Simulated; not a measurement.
# Simulated STM of 1T-CdBrI, 3 layers, AB, part 2 of 2

Wanted: filled- and empty-state images of 1T-CdBrI, 3 layers, AB.

Plane-wave DFT, PBE-D4, built-in PAW (the session's first sound run).

So far, decay constant at -1.5 V (Å⁻¹): step 3 (images and spectra) 1.42.

### 4. Another functional: hamiltonian.xc = "r2scan"

This step: plane-wave DFT, r2SCAN, built-in PAW; Tersoff-Hamann images, but for the change named below.

The geometry is kept and the functional is r2SCAN; other changes against the main runs: but for the change named below files, cutoff 420 → 500 and no dispersion term, which doesn't act on the electrons.

Contents of input.yaml:

```yaml
crystal:
  lattice:
    - [4.1277415841, 0.0, 0.0]
    - [-2.063870792, 3.5747290721, 0.0]
    - [0.0, 0.0, 34.141056858]
  atoms:
    - { symbol: I, position: [0.6666666667, 0.3333333333, 0.2489671024] }
    - { symbol: Cd, position: [0.0, 0.0, 0.3010661568] }
    - { symbol: Br, position: [0.3333333333, 0.6666666667, 0.3456188679] }
    - { symbol: I, position: [0.0, 0.0, 0.4417251567] }
    - { symbol: Cd, position: [0.3333333333, 0.6666666667, 0.4937042998] }
    - { symbol: Br, position: [0.6666666667, 0.3333333333, 0.5383641766] }
    - { symbol: I, position: [0.6666666667, 0.3333333333, 0.6541580845] }
    - { symbol: Cd, position: [0.0, 0.0, 0.7062446239] }
    - { symbol: Br, position: [0.3333333333, 0.6666666667, 0.7510328976] }
kpoints:
  mp_grid: { grid: [18, 18, 1] }
hamiltonian:
  xc: r2scan
scf:
  occupations: { method: fermi_dirac, width: 0.05 }
  convergence: { dr2_threshold: 1.0e-09 }
  n_extra_bands: 16
efield:
  axis: 3
  dipole_correction: true
  ramp_position: 0.97
  ramp_width: 0.06
output:
  band_densities: [{ e_range: [-1.5, 0] }, { e_range: [0, 1.5] }]
  write_potential: true
  write_density: true
  volumetric_format: npy
```

Run with:

```sh
$ dft run input.yaml --threads 4 --pin off --max-ram 12288MiB --backend cpu --events-out ev --progress --plain --runs-dir out
```

Run time: 2.8 min. Hardware: 4 threads of Arm Neoverse V1, shared host; peak memory 3.3 GiB.

Numbers from this step:

- gap on the k-mesh: 2.385 eV
- dipole along the normal: -0.07440 e·Å
- decay constant at -1.5 V: 1.397 Å⁻¹
- decay constant at +1.5 V: 1.050 Å⁻¹
- step between the vacuum levels: 0.9124 eV
- ionisation energy, upper face: 6.803 eV
- electron affinity, upper face: 4.418 eV
- ionisation energy, lower face: 5.891 eV

Tip height over the top atom over a1 and a2. Constant current at the density 4.290e-07 e/Å^3, sample bias -1.5 V.

Ten even steps from '_' (2.88 Å) to '@' (3.07 Å):
```
__..--++##%%@@@@@@@@%%##++--..__
..--++##%%@@@@@@@@@@%%##++--..__
--++##%%@@@@@@@@@@@@%%##++--....
==##%%@@@@@@@@@@@@@@%%##==--::--
**%%@@@@@@@@@@@@@@@@%%**==::::==
##@@@@@@@@@@@@@@@@@@##++--::--++
%%@@@@@@@@@@@@@@@@%%**==::::==**
%%@@@@@@@@@@@@@@%%**==--::--==**
%%@@@@@@@@@@@@%%**++--::::--++**
##%%%%%%%%%%##**==--::..::--==**
**########**++==--::....::--==++
==++++++====--::::::::::::::--==
----------::::::--------::::::--
........::::--====++====--::::..
______..--==++********++==--..__
____..--==**##%%%%%%##**==--..__
```
Columns: a1 from 0 to 0.938; rows upwards: a2 from 0 to 0.938.

Tip height over the top atom over a1 and a2. Constant current at the density 2.069e-07 e/Å^3, sample bias +1.5 V.

Ten even steps from '0' (2.92 Å) to '9' (3.12 Å):
```
0012455665542100
0134567776543100
1245788887542111
2457899987542111
3568999986532112
4578999875421112
4678998764311113
4678887643100013
4567765432000023
4555554310000013
3444432100000012
2232221100000112
1111111100001111
0001111112111111
0001122333322110
0001234444432100
```
Columns: a1 from 0 to 0.938; rows upwards: a2 from 0 to 0.938.

The gap is 2.38 eV, with the valence edge 6.80 eV and the conduction edge 4.42 eV under the upper vacuum level.

### 5. Another functional: hamiltonian.xc = "lda"

This step: plane-wave DFT, LDA, built-in PAW; Tersoff-Hamann images, but for the change named below.

The geometry is kept and the functional is LDA; other changes against the main runs: but for the change named below files and no dispersion term, which doesn't act on the electrons.

input.yaml: that of step 4 with these lines changed.

```diff
@@ -18,3 +18,3 @@
 hamiltonian:
-  xc: r2scan
+  xc: lda
 scf:
```

Run time: 67 s. Hardware: 4 threads; peak memory 2.1 GiB.

Numbers from this step:

```yaml
dipole_along_the_normal: -0.07471 e·Å
decay_constant_at_minus_1p5_v: 1.527 Å⁻¹
decay_constant_at_plus_1p5_v: 1.054 Å⁻¹
step_between_the_vacuum_levels: 0.9161 eV
```

Tip height over the top atom over a1 and a2. Constant current at the density 1.344e-05 e/Å^3, sample bias -1.5 V.

Ten even steps from '_' (2.50 Å) to '@' (3.28 Å), each cell a mean:
```
..::::----==++++****##################******++++==----::::..
::::--====++****######%%%%%%%%%%%%######****++++==----::::::
----==++++**######%%%%%%%%%%%%%%%%%%%%####**++++==----::::::
--==++****####%%%%%%@@@@@@@@@@@@%%%%%%####**++++==----::::--
==++****####%%%%@@@@@@@@@@@@@@@@@@%%%%####**++====----------
++****##%%%%%%@@@@@@@@@@@@@@@@@@%%%%%%##****++==----------==
++**####%%%%@@@@@@@@@@@@@@@@@@@@%%%%####**++====--------==++
**####%%%%@@@@@@@@@@@@@@@@@@@@%%%%####**++++==--------====++
**##%%%%%%@@@@@@@@@@@@@@@@@@%%%%####**++++==--::::----==++++
**##%%%%%%@@@@@@@@@@@@@@@@%%%%####**++++==--::::::----==++**
####%%%%%%@@@@@@@@@@@@%%%%%%####**++====--::::..::----==++**
**####%%%%%%%%%%%%%%%%%%####****++==--::::......::----==++**
**######%%%%%%%%%%%%######**++++==--::....____..::----==++**
****################******++====--::..________..::----==++++
********************++++====--::::..__________..::----==++++
++++**********++++++====----::::..__________....::----====++
==++++++++++++======------::::................::::------====
============------------::::::::::::::::::::::::::----------
------------------------------------------------------------
::::::::::::::--------========================--------::::::
......::::::----======++++++++++++++++++++++====------::::::
....::::::--====++++++********************++++====----::::..
```
Columns: a1 from 0 to 0.967; rows upwards: a2 from 0 to 0.967.

Tip height over the top atom over a1 and a2. Constant current at the density 5.628e-06 e/Å^3, sample bias +1.5 V.

Ten even steps from '0' (2.93 Å) to '9' (3.11 Å), each cell a mean:
```
000012233445555555544332110000
001122345566666666554332110000
011234456677777776654432110000
122345667788888877654432110001
223456778899998877654332111011
234567789999999877654322111112
345677899999998876544321111122
445678899999998776543221111123
456778999999987765432211111223
456778899998876654322110111233
456778888887765543221100011234
456677777776654332110000011234
455666666665443221100000011233
445555555544332110000000011233
344444444333221100000000011223
333333333222111000000000011222
222222222111110000000000111112
111111111111111111111111111111
111111111111111111111111111111
000000011112222222222211111000
000000111222333333333222110000
000001122333444444443322110000
```
Columns: a1 from 0 to 0.967; rows upwards: a2 from 0 to 0.967.

The gap is 1.61 eV.

### 6. The same run with other settings

This step: plane-wave DFT, PBE-D4, built-in PAW; Tersoff-Hamann images.

A run with a changed input: it repeats the earlier run that gave the images with kpoints.mp_grid.grid from [18, 18, 1] to [4, 4, 1]; its output block differs too.

input.yaml: that of step 5 with these lines changed.

```diff
@@ -16,5 +16,6 @@
 kpoints:
-  mp_grid: { grid: [18, 18, 1] }
+  mp_grid: { grid: [4, 4, 1] }
 hamiltonian:
-  xc: lda
+  xc: pbe
+  dispersion: d4
 scf:
```

Run time: 8.6 s. Hardware: 4 threads; peak memory 0.98 GiB; 25 s of CPU time.

```
                                    quantity  this run  earlier run  difference
          ionisation energy, upper face (eV)     6.463        6.477      -0.014
          electron affinity, upper face (eV)     4.603        4.609     -0.0065
               dipole along the normal (e·Å)  -0.07492     -0.07502      9.7e-5
                      gap on the k-mesh (eV)     1.860        1.868     -0.0077
              decay constant at -1.5 V (Å⁻¹)     2.032        1.417        0.62
              decay constant at +1.5 V (Å⁻¹)     1.119        1.022       0.096
corrugation at +1.5 V, setpoint from 3 Å (Å)    0.4455       0.2526        0.19
```

What moves beyond 0.01 in its unit (for the dipole 0.5 % and 5e-5 e·Å, for corrugations under 0.1 Å a tenth of their size): decay constant at -1.5 V (+0.615 Å⁻¹), corrugation at +1.5 V, setpoint from 3 Å (+0.193 Å), decay constant at +1.5 V (+0.0963 Å⁻¹) and ionisation energy, upper face (-0.0142 eV).

The change shows in the results, which are not taken further.

### 7. The same run with other settings: scf.n_extra_bands = 32

Another changed input: it repeats the earlier run that gave the images with scf.n_extra_bands from 16 to 32; its output block differs too.

input.yaml: that of step 6 with these lines changed.

```diff
@@ -16,3 +16,3 @@
 kpoints:
-  mp_grid: { grid: [4, 4, 1] }
+  mp_grid: { grid: [18, 18, 1] }
 hamiltonian:
@@ -23,3 +23,3 @@
   convergence: { dr2_threshold: 1.0e-09 }
-  n_extra_bands: 16
+  n_extra_bands: 32
 efield:
```

Elapsed: 75 s, on 4 threads; peak memory 2.5 GiB; 4.9 min of CPU time.

Numbers from this step:

- gap on the k-mesh: 1.868 eV
- dipole along the normal: -0.07502 e·Å
- decay constant at -1.5 V: 1.417 Å⁻¹
- decay constant at +1.5 V: 1.022 Å⁻¹
- step between the vacuum levels: 0.9200 eV
- ionisation energy, upper face: 6.477 eV
- electron affinity, upper face: 4.609 eV
- ionisation energy, lower face: 5.557 eV

Tip height over the top atom over a1 and a2. Constant current at the density 3.718e-06 e/Å^3, sample bias -1.5 V.

Values in Å, 12 rows by 16 columns, each cell a mean:
```
2.82 2.86 2.92 2.98 3.03 3.06 3.08 3.09 3.09 3.07 3.05 3.01 2.96 2.90 2.84 2.80
2.88 2.94 3.00 3.05 3.09 3.11 3.13 3.13 3.12 3.10 3.07 3.02 2.96 2.90 2.85 2.84
2.96 3.02 3.07 3.11 3.13 3.15 3.15 3.15 3.13 3.11 3.06 3.01 2.95 2.89 2.87 2.90
3.01 3.06 3.11 3.14 3.15 3.16 3.16 3.15 3.13 3.09 3.04 2.98 2.93 2.89 2.90 2.95
3.05 3.09 3.13 3.15 3.16 3.16 3.15 3.13 3.10 3.06 3.00 2.94 2.89 2.88 2.92 2.98
3.06 3.10 3.13 3.14 3.15 3.14 3.13 3.10 3.05 3.00 2.93 2.88 2.85 2.88 2.94 3.00
3.05 3.09 3.11 3.11 3.11 3.10 3.07 3.03 2.98 2.91 2.85 2.81 2.82 2.88 2.94 3.00
3.03 3.05 3.07 3.07 3.06 3.04 3.00 2.95 2.89 2.83 2.79 2.78 2.82 2.88 2.94 2.99
2.98 2.99 3.00 2.99 2.98 2.95 2.92 2.88 2.84 2.80 2.79 2.80 2.84 2.88 2.92 2.95
2.91 2.92 2.92 2.91 2.90 2.89 2.88 2.87 2.86 2.86 2.86 2.86 2.87 2.88 2.90 2.91
2.84 2.84 2.85 2.87 2.89 2.91 2.93 2.94 2.95 2.95 2.94 2.93 2.91 2.89 2.87 2.85
2.79 2.81 2.85 2.90 2.94 2.98 3.00 3.02 3.02 3.02 3.00 2.98 2.94 2.89 2.85 2.81
```
Columns: a1 from 0 to 0.967; rows upwards: a2 from 0 to 0.967.

Tip height over the top atom over a1 and a2. Constant current at the density 1.814e-06 e/Å^3, sample bias +1.5 V.

Values in Å, 12 rows by 16 columns, each cell a mean:
```
2.89 2.91 2.94 2.97 3.00 3.03 3.05 3.06 3.06 3.04 3.02 2.99 2.96 2.93 2.90 2.89
2.92 2.95 2.99 3.02 3.05 3.08 3.09 3.09 3.08 3.06 3.03 3.00 2.96 2.93 2.91 2.90
2.96 3.00 3.04 3.07 3.10 3.11 3.12 3.11 3.10 3.07 3.03 2.99 2.96 2.93 2.92 2.93
3.00 3.03 3.07 3.10 3.12 3.13 3.13 3.12 3.09 3.06 3.02 2.98 2.95 2.94 2.94 2.96
3.03 3.06 3.09 3.11 3.13 3.13 3.12 3.10 3.07 3.03 3.00 2.97 2.95 2.94 2.96 2.99
3.04 3.07 3.09 3.11 3.11 3.11 3.09 3.07 3.04 3.00 2.97 2.95 2.94 2.95 2.97 3.00
3.03 3.05 3.07 3.08 3.07 3.06 3.05 3.02 2.99 2.97 2.95 2.94 2.94 2.95 2.98 3.00
3.01 3.02 3.03 3.03 3.03 3.02 3.00 2.98 2.96 2.94 2.93 2.93 2.94 2.95 2.97 2.99
2.97 2.98 2.98 2.98 2.97 2.97 2.96 2.95 2.94 2.94 2.93 2.94 2.94 2.95 2.96 2.97
2.94 2.93 2.94 2.94 2.94 2.94 2.94 2.95 2.95 2.95 2.95 2.95 2.94 2.94 2.94 2.94
2.90 2.90 2.91 2.92 2.93 2.95 2.96 2.97 2.98 2.98 2.97 2.96 2.95 2.93 2.92 2.91
2.88 2.89 2.91 2.93 2.96 2.98 3.00 3.01 3.02 3.01 3.00 2.98 2.95 2.93 2.90 2.89
```
Columns: a1 from 0 to 0.967; rows upwards: a2 from 0 to 0.967.

```
                                    quantity  this run  earlier run  difference
          ionisation energy, upper face (eV)     6.477        6.477      4.0e-5
          electron affinity, upper face (eV)     4.609        4.609      4.4e-5
               dipole along the normal (e·Å)  -0.07502     -0.07502     -3.7e-6
                      gap on the k-mesh (eV)     1.868        1.868     -4.0e-6
              decay constant at -1.5 V (Å⁻¹)     1.417        1.417     -1.5e-6
corrugation at -1.5 V, setpoint from 3 Å (Å)    0.3928       0.3928     -5.6e-7
              decay constant at +1.5 V (Å⁻¹)     1.022        1.022      2.0e-5
corrugation at +1.5 V, setpoint from 3 Å (Å)    0.2526       0.2526     -5.5e-6
```

Nothing in the table moves by 0.01 in its unit (for the dipole 0.5 % and 5e-5 e·Å).

### 8. Results

```
ionisation energy, upper face                                       : 6.48 eV
filled states, sample bias -1.5 V, setpoint the mean density at 3 Å : corrugation 0.39 Å, highest over Br
filled states, sample bias -1.5 V, setpoint the mean density at 5 Å : corrugation 0.11 Å, highest over Br
filled states, sample bias -2.5 V, setpoint the mean density at 3 Å : corrugation 0.69 Å, highest over Br
filled states, sample bias -2.5 V, setpoint the mean density at 5 Å : corrugation 0.25 Å, highest over Br
empty states, sample bias +1 V, setpoint the mean density at 3 Å    : corrugation 0.23 Å, highest over Br
empty states, sample bias +1 V, setpoint the mean density at 5 Å    : corrugation 0.042 Å, highest over Br
empty states, sample bias +1.5 V, setpoint the mean density at 3 Å  : corrugation 0.25 Å, highest over Br
empty states, sample bias +1.5 V, setpoint the mean density at 5 Å  : corrugation 0.055 Å, highest over Br
empty states, sample bias +2.5 V, setpoint the mean density at 3 Å  : corrugation 0.29 Å, highest over Br
empty states, sample bias +2.5 V, setpoint the mean density at 5 Å  : corrugation 0.076 Å, highest over Br
```

The bright spots lie over Br in the filled states and over Br in the empty states, with corrugations from 0.042 to 0.69 Å. Atoms moved by up to 2.1 Å in the relaxation, so the end structure is to be read from its coordinates and not from the name. Between 3 and 5 Å the density falls as exp(−2κz) with κ from 0.99 to 2.15 Å⁻¹, so the current drops by a factor of 7.3 to 74 per ångström. Biases count from the Fermi level of the run, which lies in the gap, so windows that don't reach a band edge give no image. The Tersoff-Hamann model takes an s-wave tip and leaves out forces between tip and sample. Spin-orbit coupling is left out, which matters for the bands of elements this heavy.

[Logs are printed without paths, hosts, clocks, repeated set-up lines and the standing remarks that a program may print on its own settings, such as how far it seeks lower states.]

[Hosts, paths, dates, database ids (printed as entryN), source tags and the programs' standing remarks are cut or masked in the printed files.]
